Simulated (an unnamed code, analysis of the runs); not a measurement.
# Scatterers in a linear C chain, part 3 of 5

Which defect blocks the current most, and in which spin?

unnamed code; DFT PBE, plane waves, PAW; relaxation of a chain's period (the session's first sound run).

So far, transmission at the energy nearest the Fermi level, one spin: step 4 (the open system, 16 atoms, defect one atom moved sideways …) 1.65.

## Step 6: Relaxing the junction, 18 atoms, defect HH set into the chain

This step: DFT PBE, plane waves, PAW; relaxation of a junction in a chain, ends held (unnamed code).

System of this step: linear C chain, HH set into the chain. The cell holds 18 atoms: 16 C and 2 H. Its edges and angles: a = 7.500 Å, b = 7.500 Å, c = 21.990 Å, α = 90.0°, β = 90.0°, γ = 90.0°. Regions: held atoms, 7 atoms (7 C); free atoms, 11 atoms (9 C and 2 H). Vacuum lies along a and b. The structure's axis is c.

11 atoms at the defect are free to relax, while 7 stay where the perfect chain has them, so that the ends still repeat as a lead.

Contents of input.yaml:

```yaml
crystal:
  lattice:
    - [7.5, 0.0, 0.0]
    - [0.0, 7.5, 0.0]
    - [0.0, 0.0, 21.9896488107]
  atoms:
    - { symbol: C, position: [0.5, 0.5, 0.0] }
    - { symbol: C, position: [0.5, 0.5, 0.058323603] }
    - { symbol: C, position: [0.5, 0.5, 0.116647206] }
    - { symbol: C, position: [0.5, 0.5, 0.174970809] }
    - { symbol: C, position: [0.5, 0.5, 0.233294413] }
    - { symbol: C, position: [0.5, 0.5, 0.291618016] }
    - { symbol: C, position: [0.5, 0.5, 0.349941619] }
    - { symbol: C, position: [0.5, 0.5, 0.408265222] }
    - { symbol: C, position: [0.5, 0.5, 0.466588825] }
    - { symbol: C, position: [0.5, 0.5, 0.591734778] }
    - { symbol: C, position: [0.5, 0.5, 0.650058381] }
    - { symbol: C, position: [0.5, 0.5, 0.708381984] }
    - { symbol: C, position: [0.5, 0.5, 0.766705587] }
    - { symbol: C, position: [0.5, 0.5, 0.825029191] }
    - { symbol: C, position: [0.5, 0.5, 0.883352794] }
    - { symbol: C, position: [0.5, 0.5, 0.941676397] }
    - { symbol: H, position: [0.5, 0.5, 0.512815121] }
    - { symbol: H, position: [0.5, 0.5, 0.551469671] }
kpoints:
  mp_grid: { grid: [1, 1, 3] }
scf:
  occupations: { method: fermi_dirac, width: 0.05 }
hamiltonian:
  xc: pbe
relax:
  constraints: [{ sites: [0, 1, 2, 3, 13, 14, 15] }]
  f_tol: 0.03
  max_steps: 40
```

The run is started by

```
$ dft run input.yaml --threads 4 --pin off --max-ram 8192MiB --backend cpu --events-out ev --progress --plain --runs-dir out
```

Numbers of over 12 decimals in the logs are rounded to 6 here.

Log:

```text
[...]
Crystal: 18 atoms, lattice volume = 1236.918 Å³
Basis set: ecut = 420 eV, 24209 PW (Γ), exchange–correlation on 108×108×300 points (8 copies of the dense FFT grid, shifted against one another)
Bands: 51, of which v1, the nominal top of the filled ones, is band 33 counted from 1 (32 counted from 0)
Symmetry: 8 space group operations
[...]
k-points: 2 of 3 (time reversal used)
[...]
SCF iter   1: F=—  HF=-4026.674572 eV  |F-HF|=—  |Δ(HF+E_count)|=         —  Δρ=4.71e-3  dr2=4.20e-1  ethr=1.77e-3  ⟨swp⟩=13.0  Hψ=695  notcnv=0  defer=9
[...]
SCF iter   9: F=-4026.627054 eV  HF=-4026.627055 eV  |F-HF|=1.07e-6  |Δ(HF+E_count)|=   3.70e-5  Δρ=2.32e-5  dr2=5.99e-6  ethr=3.41e-8  ⟨swp⟩=5.0  Hψ=316  notcnv=0
SCF 1 converged in 9 iterations: F = -4026.627054 eV  dr2 = 5.99e-6
[...]
relax step   1: F+E_penalty+E_count = -4026.62705381 eV  Δ(F+E_penalty+E_count) = +0.000e0 eV  max|allowed force component| = 1.728e1 eV/Å  Δτ_max = 0.0000 Å  (9 SCF iters, dr2 threshold 2.25e-5 eV, accepted)
[...]
SCF iter   9: F=-4028.644942 eV  HF=-4028.644947 eV  |F-HF|=4.59e-6  |Δ(HF+E_count)|=   9.20e-6  Δρ=4.24e-5  dr2=1.83e-5  ethr=1.52e-7  ⟨swp⟩=3.0  Hψ=313  notcnv=0
SCF 2 converged in 9 iterations: F = -4028.644942 eV  dr2 = 1.83e-5
[...]
relax step   2: F+E_penalty+E_count = -4028.64494248 eV  Δ(F+E_penalty+E_count) = -2.018e0 eV  max|allowed force component| = 1.831e0 eV/Å  Δτ_max = 0.1721 Å  (9 SCF iters, dr2 threshold 1.00e-4 eV, accepted)
SCF iter   1: F=—  HF=-4028.729177 eV  |F-HF|=—  |Δ(HF+E_count)|=         —  Δρ=3.46e-3  dr2=1.35e-1  ethr=8.19e-4  ⟨swp⟩=3.0  Hψ=220  notcnv=0  defer=19
[...]
SCF iter   7: F=-4028.679321 eV  HF=-4028.679326 eV  |F-HF|=5.17e-6  |Δ(HF+E_count)|=   6.83e-5  Δρ=6.50e-5  dr2=2.62e-5  ethr=1.52e-7  ⟨swp⟩=3.0  Hψ=325  notcnv=0
SCF 3 converged in 7 iterations: F = -4028.679321 eV  dr2 = 2.62e-5
[...]
relax step   3: F+E_penalty+E_count = -4028.67932131 eV  Δ(F+E_penalty+E_count) = -3.438e-2 eV  max|allowed force component| = 1.854e0 eV/Å  Δτ_max = 0.0312 Å  (7 SCF iters, dr2 threshold 1.00e-4 eV, accepted)
[...]
relax step   4: F+E_penalty+E_count = -4028.72261814 eV  Δ(F+E_penalty+E_count) = -4.330e-2 eV  max|allowed force component| = 3.509e-1 eV/Å  Δτ_max = 0.0219 Å  (7 SCF iters, dr2 threshold 1.00e-4 eV, accepted)
[...]
relax step   5: F+E_penalty+E_count = -4028.72337994 eV  Δ(F+E_penalty+E_count) = -7.618e-4 eV  max|allowed force component| = 3.965e-2 eV/Å  Δτ_max = 0.0038 Å  (7 SCF iters, dr2 threshold 7.70e-6 eV, accepted)
SCF iter   1: F=—  HF=-4028.723721 eV  |F-HF|=—  |Δ(HF+E_count)|=         —  Δρ=3.62e-5  dr2=1.54e-5  ethr=4.16e-7  ⟨swp⟩=2.0  Hψ=151  notcnv=0  defer=19
[...]
SCF iter   6: F=-4028.723402 eV  HF=-4028.723402 eV  |F-HF|=1.57e-8  |Δ(HF+E_count)|=   7.77e-8  Δρ=2.31e-6  dr2=4.31e-8  ethr=1.52e-10  ⟨swp⟩=3.0  Hψ=328  notcnv=0
SCF 6 converged in 6 iterations: F = -4028.723402 eV  dr2 = 4.31e-8
relax step   6: F+E_penalty+E_count = -4028.72340237 eV  Δ(F+E_penalty+E_count) = -2.243e-5 eV  max|allowed force component| = 6.126e-3 eV/Å  Δτ_max = 0.0009 Å  (6 SCF iters, accepted)
SCF converged after 6 iterations
Free energy (F): -4028.723402 eV
[...]
Internal energy: -4028.723395 eV  (E = F + TS)
E sigma→0 (E₀):  -4028.723399 eV
Entropy (-TS):   -0.000007 eV (-0.000 meV/atom)
Fermi energy:    -3.712496 eV
[...]
--- Forces (eV/Å), atoms counted from 1 ---
  atom   1  C      0.00000000     0.00000000    -2.89022372
  atom   2  C      0.00000000     0.00000000     3.04106093
  atom   3  C     -0.00000000     0.00000000    -3.53356523
  atom   4  C     -0.00000000     0.00000000    -0.98931014
  atom   5  C      0.00000000     0.00000000     0.00019799
  atom   6  C      0.00000000     0.00000000    -0.00222362
  atom   7  C     -0.00000000     0.00000000     0.00316211
  atom   8  C      0.00000000     0.00000000     0.00201901
  atom   9  C     -0.00000000     0.00000000     0.00253954
  atom  10  C     -0.00000000     0.00000000    -0.00565405
  atom  11  C      0.00000000     0.00000000     0.00105326
  atom  12  C      0.00000000     0.00000000     0.00175791
  atom  13  C      0.00000000     0.00000000    -0.00083555
  atom  14  C      0.00000000     0.00000000     4.64824861
  atom  15  C     -0.00000000     0.00000000    -3.22730053
  atom  16  C     -0.00000000     0.00000000     2.95102932
  atom  17  H     -0.00000000     0.00000000    -0.00612636
  atom  18  H      0.00000000     0.00000000     0.00417244
  max |Σ_I F_I| component: 1.94e-6 eV/Å
--- Relaxed structure (6 steps of the walk, 6 accepted, 0 SCFs on fresh bases) ---
  F+E_penalty+E_count = -4028.72340237 eV   max|allowed force component| = 6.126e-3 eV/Å
  atoms:
    - { symbol: C, position: [0.5, 0.5, 0.0] }
    - { symbol: C, position: [0.5, 0.5, 0.058324] }
    - { symbol: C, position: [0.5, 0.5, 0.116647] }
    - { symbol: C, position: [0.5, 0.5, 0.174970809] }
    - { symbol: C, position: [0.5, 0.5, 0.230587] }
    - { symbol: C, position: [0.5, 0.5, 0.288751] }
    - { symbol: C, position: [0.5, 0.5, 0.344002] }
    - { symbol: C, position: [0.5, 0.5, 0.402857] }
    - { symbol: C, position: [0.5, 0.5, 0.457343] }
    - { symbol: C, position: [0.5, 0.5, 0.598448] }
    - { symbol: C, position: [0.5, 0.5, 0.652973] }
    - { symbol: C, position: [0.5, 0.5, 0.711747] }
    - { symbol: C, position: [0.5, 0.5, 0.767127] }
    - { symbol: C, position: [0.5, 0.5, 0.825029191] }
    - { symbol: C, position: [0.5, 0.5, 0.883353] }
    - { symbol: C, position: [0.5, 0.5, 0.941676397] }
    - { symbol: H, position: [0.5, 0.5, 0.503573] }
    - { symbol: H, position: [0.5, 0.5, 0.552220] }
```

Elapsed: 14 s, on 4 threads of Arm Neoverse V2, shared host; peak memory 1 GiB; 51 s of CPU time.

Step by step:

```csv
step,energy less that of the first step (eV),largest force component (eV/Å)
1,0.0000,17.2801
2,-2.0179,1.8309
3,-2.0523,1.8544
4,-2.0956,0.3509
5,-2.0963,0.0397
6,-2.0963,0.0061
```

Forces are held to the 8 operations that the run works with; a distortion that breaks them can't arise in this run.

The atoms that moved most (Å):

```
atom     dx     dy      dz  length
  C9  0.000  0.000  -0.203   0.203
 H17  0.000  0.000  -0.203   0.203
 C10  0.000  0.000   0.148   0.148
  C7  0.000  0.000  -0.131   0.131
  C8  0.000  0.000  -0.119   0.119
 C12  0.000  0.000   0.074   0.074
 C11  0.000  0.000   0.064   0.064
  C6  0.000  0.000  -0.063   0.063
```

The relaxed structure:

```cif
data_structure
_symmetry_space_group_name_H-M 'P 1'
_symmetry_Int_Tables_number 1
_cell_length_a 7.5000
_cell_length_b 7.5000
_cell_length_c 21.9896
_cell_angle_alpha 90.000
_cell_angle_beta 90.000
_cell_angle_gamma 90.000
_cell_volume 1236.92
loop_
_atom_site_label
_atom_site_type_symbol
_atom_site_fract_x
_atom_site_fract_y
_atom_site_fract_z
_atom_site_occupancy
C1 C 0.50000 0.50000 0.00000 1
C2 C 0.50000 0.50000 0.05832 1
C3 C 0.50000 0.50000 0.11665 1
C4 C 0.50000 0.50000 0.17497 1
C5 C 0.50000 0.50000 0.23059 1
C6 C 0.50000 0.50000 0.28875 1
C7 C 0.50000 0.50000 0.34400 1
C8 C 0.50000 0.50000 0.40286 1
C9 C 0.50000 0.50000 0.45734 1
C10 C 0.50000 0.50000 0.59845 1
C11 C 0.50000 0.50000 0.65297 1
C12 C 0.50000 0.50000 0.71175 1
C13 C 0.50000 0.50000 0.76713 1
C14 C 0.50000 0.50000 0.82503 1
C15 C 0.50000 0.50000 0.88335 1
C16 C 0.50000 0.50000 0.94168 1
H17 H 0.50000 0.50000 0.50357 1
H18 H 0.50000 0.50000 0.55222 1
```

The largest force component on a free atom ends at 0.006 eV/Å, under the limit of 0.03. The first H ends nearest to C at 1.02 Å.

## Step 7: Transmission, 18 atoms, defect HH set into the chain

This step: DFT PBE, plane waves, PAW; transmission of a junction in a chain (unnamed code).

The transmission is computed for this geometry in the same way.

Contents of input.yaml:

```yaml
crystal:
  lattice:
    - [7.5, 0.0, 0.0]
    - [0.0, 7.5, 0.0]
    - [0.0, 0.0, 21.9896488107]
  atoms:
    - { symbol: C, position: [0.5, 0.5, 0.0] }
    - { symbol: C, position: [0.5, 0.5, 0.058323603] }
    - { symbol: C, position: [0.5, 0.5, 0.116647206] }
    - { symbol: C, position: [0.5, 0.5, 0.174970809] }
    - { symbol: C, position: [0.5, 0.5, 0.2305874867] }
    - { symbol: C, position: [0.5, 0.5, 0.2887508786] }
    - { symbol: C, position: [0.5, 0.5, 0.3440019934] }
    - { symbol: C, position: [0.5, 0.5, 0.4028567303] }
    - { symbol: C, position: [0.5, 0.5, 0.4573431233] }
    - { symbol: C, position: [0.5, 0.5, 0.5984477871] }
    - { symbol: C, position: [0.5, 0.5, 0.6529730365] }
    - { symbol: C, position: [0.5, 0.5, 0.7117467969] }
    - { symbol: C, position: [0.5, 0.5, 0.7671267381] }
    - { symbol: C, position: [0.5, 0.5, 0.825029191] }
    - { symbol: C, position: [0.5, 0.5, 0.883352794] }
    - { symbol: C, position: [0.5, 0.5, 0.941676397] }
    - { symbol: H, position: [0.5, 0.5, 0.5035733189] }
    - { symbol: H, position: [0.5, 0.5, 0.5522204041] }
kpoints:
  mp_grid: { grid: [1, 1, 6] }
scf:
  occupations: { method: fermi_dirac, width: 0.05 }
hamiltonian:
  xc: pbe
output:
  transmission:
    e_range: [-2, 2]
    de: 0.035
    kmesh: [1, 1]
    reduced_basis: true
    leads: [[15, 0]]
  dos: { projected: true, e_range: [-4, 3] }
  write_potential: true
  write_density: true
  volumetric_format: npy
```

Log:

```text
[...]
Crystal: 18 atoms, lattice volume = 1236.918 Å³
Basis set: ecut = 420 eV, 24209 PW (Γ)
Bands: 51, of which v1, the nominal top of the filled ones, is band 33 counted from 1 (32 counted from 0)
Symmetry: 8 space group operations
[...]
k-points: 4 of 6 (time reversal used)
[...]
SCF iter   1: F=—  HF=-4028.765120 eV  |F-HF|=—  |Δ(HF+E_count)|=         —  Δρ=4.46e-3  dr2=2.72e-1  ethr=1.77e-3  ⟨swp⟩=12.8  Hψ=1418  notcnv=0  defer=20
[...]
SCF iter  13: F=-4028.723131 eV  HF=-4028.723131 eV  |F-HF|=2.47e-8  |Δ(HF+E_count)|=   5.90e-8  Δρ=1.20e-6  dr2=4.47e-8  ethr=1.52e-10  ⟨swp⟩=22.5  Hψ=1186  notcnv=0
SCF 1 converged in 13 iterations: F = -4028.723131 eV  dr2 = 4.47e-8
[...]
transmission: 28 of 168 steps passed
transmission: 56 of 168 steps passed
[...]
transmission: 168 of 168 steps passed
[...]
SCF converged after 13 iterations
Free energy (F): -4028.723131 eV
[...]
Internal energy: -4028.723124 eV  (E = F + TS)
E sigma→0 (E₀):  -4028.723128 eV
Entropy (-TS):   -0.000007 eV (-0.000 meV/atom)
Fermi energy:    -3.711629 eV
[...]
--- Band table (eV) ---
  k-point 0: bands = [... 29 lower, -5.6212, -5.6212, -4.3568, -4.3568, -3.0764, -3.0764, -1.4250, -1.4250, ... 14 higher]
  k-point 1: bands = [... 29 lower, -5.6024, -5.6024, -4.3796, -4.3796, -3.0445, -3.0445, -1.4867, -1.4867, ... 14 higher]
  k-point 2: bands = [... 29 lower, -5.5649, -5.5649, -4.4246, -4.4246, -2.9792, -2.9792, -1.5996, -1.5996, ... 14 higher]
  k-point 3: bands = [... 29 lower, -5.5460, -5.5460, -4.4469, -4.4469, -2.9453, -2.9453, -1.6531, -1.6531, ... 14 higher]
--- Transmission ---
  basis      : 497 plane waves across, 28 finite elements along
  points     : 1, standing for a mesh of 1 x 1
[...]
filled         : 40.7 meV under the level at which it is neutral
    channels       : 2.000000e0 a spin
[...]
junction   : crystal 0 to crystal 0, -0.11 to 20.60 Å
    transmission   : 2.822887e-2 a spin
[...]
conductance    : 3.8965e12 S/m² at 300 K (3.8974e12 on every other energy)
[...]
resistance     : 2.5301e-1 Ω µm² beyond half of each lead's own
```

It took 20 s on 4 threads; peak memory 1.3 GiB; 63 s of CPU time.

This step gave:

| Quantity | Value |
| --- | --- |
| transmission at the energy nearest the Fermi level, one spin | 0.02823 |
| step of the lead's Hamiltonian | 5.7 meV |
| conductance of the junction | 0.02829 G₀ |

Transmission, one spin against energy, zero at the Fermi level:

energy (eV), transmission, one spin and a bar from the least value:
```
   -2.000      0.027 ##
   -1.895      0.026 #
   -1.790      0.025 #
   -1.685      0.025 #
   -1.615      0.024 #
   -1.510      0.024 
   -1.405      0.023 
   -1.300      0.023 
   -1.195      0.023 
   -1.090      0.023 
   -0.985      0.023 
   -0.915      0.023 
   -0.810      0.023 
   -0.705      0.024 
   -0.600      0.024 #
   -0.495      0.025 #
   -0.390      0.025 #
   -0.285      0.026 #
   -0.215      0.026 #
   -0.110      0.027 ##
   -0.005      0.028 ##
    0.100      0.029 ###
    0.205      0.030 ###
    0.310      0.032 ####
    0.415      0.033 ####
    0.485      0.034 #####
    0.590      0.036 #####
    0.695      0.038 ######
    0.800      0.041 #######
    0.905      0.044 ########
    1.010      0.047 ##########
    1.115      0.050 ###########
    1.185      0.053 ############
    1.290      0.058 ##############
    1.395      0.063 ################
    1.500      0.069 ##################
    1.605      0.076 #####################
    1.710      0.083 ########################
    1.815      0.092 ############################
    1.885      0.098 ##############################
```

The open channels of the lead, one spin stays at 2 for energy from -2 to 1.99 eV.

Projected DOS an atom over height of the atomic layer and energy from the Fermi level.  broadened by a Gaussian of 0.15 eV, since few k-points sample the long cell.

Values in states/eV, 12 rows by 16 columns, each cell a mean:
```
0.01 0.01 0.01 0.01 0.01 0.01 0.00 0.01 0.00 0.00 0.01 0.01 0.01 0.01 0.01 0.01
0.43 0.41 0.48 0.39 0.34 0.45 0.16 0.52 0.00 0.15 0.46 0.34 0.38 0.52 0.35 0.51
0.12 0.12 0.14 0.11 0.10 0.13 0.05 0.15 0.00 0.04 0.13 0.10 0.11 0.15 0.10 0.15
0.01 0.01 0.01 0.01 0.00 0.01 0.00 0.01 0.00 0.00 0.01 0.00 0.01 0.01 0.01 0.01
0.41 0.40 0.46 0.38 0.33 0.44 0.16 0.50 0.00 0.14 0.44 0.33 0.36 0.50 0.35 0.50
0.14 0.14 0.16 0.13 0.11 0.15 0.05 0.17 0.00 0.05 0.15 0.11 0.12 0.17 0.12 0.17
0.10 0.09 0.06 0.09 0.08 0.10 0.06 0.15 0.00 0.03 0.10 0.06 0.09 0.04 0.13 0.04
0.53 0.47 0.32 0.48 0.41 0.54 0.31 0.76 0.00 0.15 0.52 0.28 0.48 0.22 0.66 0.19
0.06 0.09 0.13 0.05 0.12 0.07 0.10 0.16 0.00 0.04 0.15 0.08 0.10 0.10 0.06 0.16
0.20 0.36 0.58 0.19 0.53 0.28 0.43 0.70 0.00 0.16 0.68 0.33 0.45 0.44 0.19 0.74
0.32 0.30 0.08 0.22 0.22 0.06 0.27 0.27 0.00 0.07 0.36 0.25 0.10 0.33 0.25 0.05
0.52 0.47 0.11 0.35 0.33 0.09 0.42 0.41 0.00 0.11 0.55 0.39 0.14 0.52 0.39 0.05
```
Columns: height of the atomic layer (Å) from 0 to 20.7 (not evenly spaced); rows upwards: energy from the Fermi level (eV) from -3.98 to 1.47.

The conductance is 0.0283 G₀, with 2 channels a spin open in the lead. The lead's Hamiltonian steps by 5.7 meV, which the program lets pass, though it counts in the error estimate.

## Step 8: Conductance and thermopower from T(E), 18 atoms

This step: Landauer integrals over the computed T(E), interpolated linearly between its energies (analysis of the runs above).

Numbers from this step:

* conductance at 300 K, interpolated from T(E): 0.02829 G₀
* thermopower at 300 K: -2.474 μV/K
* Lorenz number over L0: 1.000

T(E) held rigid; rough near sharp steps of T(E). The conductance at 300 K by shift of the leads' level:

shift of the leads' level (eV), conductance at 300 K (G₀) and a bar from the least value:
```
    -1.65     0.0244 #
    -1.55     0.0238 #
    -1.45     0.0234 
    -1.40     0.0232 
    -1.30     0.0229 
    -1.20     0.0228 
    -1.10     0.0228 
    -1.05     0.0228 
    -0.95     0.0229 
    -0.85     0.0232 
    -0.75     0.0235 
    -0.65     0.0239 #
    -0.60     0.0241 #
    -0.50     0.0246 #
    -0.40     0.0252 #
    -0.30     0.0258 ##
    -0.20     0.0266 ##
    -0.15     0.0270 ##
    -0.05     0.0278 ###
     0.05     0.0288 ###
     0.15     0.0298 ####
     0.20     0.0304 ####
     0.30     0.0317 #####
     0.40     0.0331 ######
     0.50     0.0347 ######
     0.60     0.0365 #######
     0.65     0.0375 ########
     0.75     0.0397 #########
     0.85     0.0422 ##########
     0.95     0.0450 ############
     1.05     0.0482 ##############
     1.10     0.0500 ###############
     1.20     0.0539 #################
     1.30     0.0583 ###################
     1.40     0.0634 ######################
     1.45     0.0661 #######################
     1.55     0.0722 ##########################
     1.65     0.0789 ##############################
```

T(E) held rigid; rough near sharp steps of T(E). Table of thermopower at 300 K by shift of the leads' level:

```
shift of the leads' level (eV)  thermopower at 300 K (μV/K)
                         -1.65                         1.94
                         -1.55                         1.62
                         -1.45                         1.24
                         -1.40                         1.05
                         -1.30                        0.652
                         -1.20                        0.267
                         -1.10                      -0.0945
                         -1.05                       -0.265
                         -0.95                       -0.580
                         -0.85                       -0.862
                         -0.75                        -1.11
                         -0.65                        -1.33
                         -0.60                        -1.44
                         -0.50                        -1.62
                         -0.40                        -1.80
                         -0.30                        -1.96
                         -0.20                        -2.13
                         -0.15                        -2.21
                         -0.05                        -2.38
                          0.05                        -2.57
                          0.15                        -2.77
                          0.20                        -2.87
                          0.30                        -3.09
                          0.40                        -3.33
                          0.50                        -3.59
                          0.60                        -3.87
                          0.65                        -4.01
                          0.75                        -4.30
                          0.85                        -4.60
                          0.95                        -4.91
                          1.05                        -5.21
                          1.10                        -5.36
                          1.20                        -5.65
                          1.30                        -5.93
                          1.40                        -6.18
                          1.45                        -6.30
                          1.55                        -6.50
                          1.65                        -6.67
```

The two levels move by half the bias each and T(E) is held rigid. Table of current from the zero-bias T(E) by bias:

| bias (V) | current from the zero-bias T(E) (μA) |
| --- | --- |
| 0.000 | 0 |
| 0.100 | 0.219 |
| 0.200 | 0.439 |
| 0.300 | 0.658 |
| 0.400 | 0.879 |
| 0.500 | 1.10 |
| 0.600 | 1.32 |
| 0.700 | 1.55 |
| 0.800 | 1.77 |
| 0.900 | 2.00 |
| 1.000 | 2.23 |
| 1.100 | 2.46 |
| 1.200 | 2.69 |
| 1.300 | 2.93 |
| 1.400 | 3.17 |
| 1.500 | 3.41 |
| 1.600 | 3.66 |
| 1.700 | 3.91 |
| 1.800 | 4.16 |
| 1.900 | 4.42 |
| 2.000 | 4.69 |

The thermopower is -2.47 μV/K. The Lorenz ratio is 1.00, where the Wiedemann-Franz law gives 1. Moving the level by up to 0.1 eV either way gives -2.7 to -2.3 μV/K.

[end of part 3 of 5]

[Logs are printed without paths, hosts, clocks, repeated set-up lines and the standing remarks that a program may print on its own settings, such as how far it seeks lower states.]

[Hosts, paths, dates, database ids (printed as entryN), source tags and the programs' standing remarks are cut or masked in the printed files.]
